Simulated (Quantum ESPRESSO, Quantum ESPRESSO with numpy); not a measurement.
```cif
data_naagbr2
_symmetry_space_group_name_H-M 'R-3m:H'
_symmetry_Int_Tables_number 166
_cell_length_a 4.1452
_cell_length_b 4.1452
_cell_length_c 19.7041
_cell_angle_alpha 90.000
_cell_angle_beta 90.000
_cell_angle_gamma 120.000
_cell_volume 293.21
loop_
_atom_site_label
_atom_site_type_symbol
_atom_site_symmetry_multiplicity
_atom_site_Wyckoff_symbol
_atom_site_fract_x
_atom_site_fract_y
_atom_site_fract_z
_atom_site_occupancy
Na1 Na 3 a 0.00000 0.00000 0.00000 1
Ag1 Ag 3 b 0.33333 0.66667 0.16667 1
Br1 Br 6 c 0.00000 0.00000 0.24531 1
_calc_subject 'Band extrema and thermoelectric coefficients of NaAgBr2 (invented, started as alpha-NaFeO2)'
_calc_method 'DFT PBEsol, scalar-relativistic, plane waves, GBRV ultrasoft pseudopotentials'
_calc_program 'Quantum ESPRESSO 7.5 and Quantum ESPRESSO with numpy post-processing'
_calc_settings_of_one_run 'cutoff 45 Ry, 6×6×6 k-mesh, fixed occupations, SCF threshold 1.00e-11 Ry'
_calc_cost '6 runs, 21 min in all on 4 MPI ranks of Arm Neoverse V2, shared host (the runs of this entry)'
_calc_notes 'The structure was built from a prototype and need not be the compound’s stable phase. At 300 K and 1e18 cm⁻³ the holes give a Lorenz number of 2.76e-8 V²/K², against 1.86e-8 for one parabolic band: non-parabolic or further bands raise it, and so does an edge that the interpolation resolves poorly, so the value is rough. Semilocal functionals usually give gaps that are too small, and light masses that are too light along with them. Spin–orbit coupling is left out, which can shift and split bands of the heavier elements. The structure was built on a prototype and is not known to exist; its stability against other structures was not tested.'
_calc_gap '1.993 eV, indirect'
_calc_valence_band_maximum 'T'
_calc_conduction_band_minimum 'Γ'
_calc_electron_masses_m '0.249, 0.249, 0.253'
_calc_hole_masses_along_100_from_the_top_branch_down_m '3.08, 0.418'
_calc_hole_masses_along_001_from_the_top_branch_down_m '3.55, 3.55'
_calc_seebeck_coefficient_at_300_k_n_type_1e19_cm_minus3_x_y_z '-139, -139, -139 µV/K'
_calc_seebeck_coefficient_at_300_k_p_type_1e19_cm_minus3_x_y_z '527, 527, 558 µV/K'
```

[Launcher and loader lines and one remark on files are left out of these logs.]

[Logs are printed without paths, hosts, clocks, repeated set-up lines and the standing remarks that a program may print on its own settings, such as how far it seeks lower states.]

[Hosts, paths, dates, database ids (printed as entryN), source tags and the programs' standing remarks are cut or masked in the printed files.]
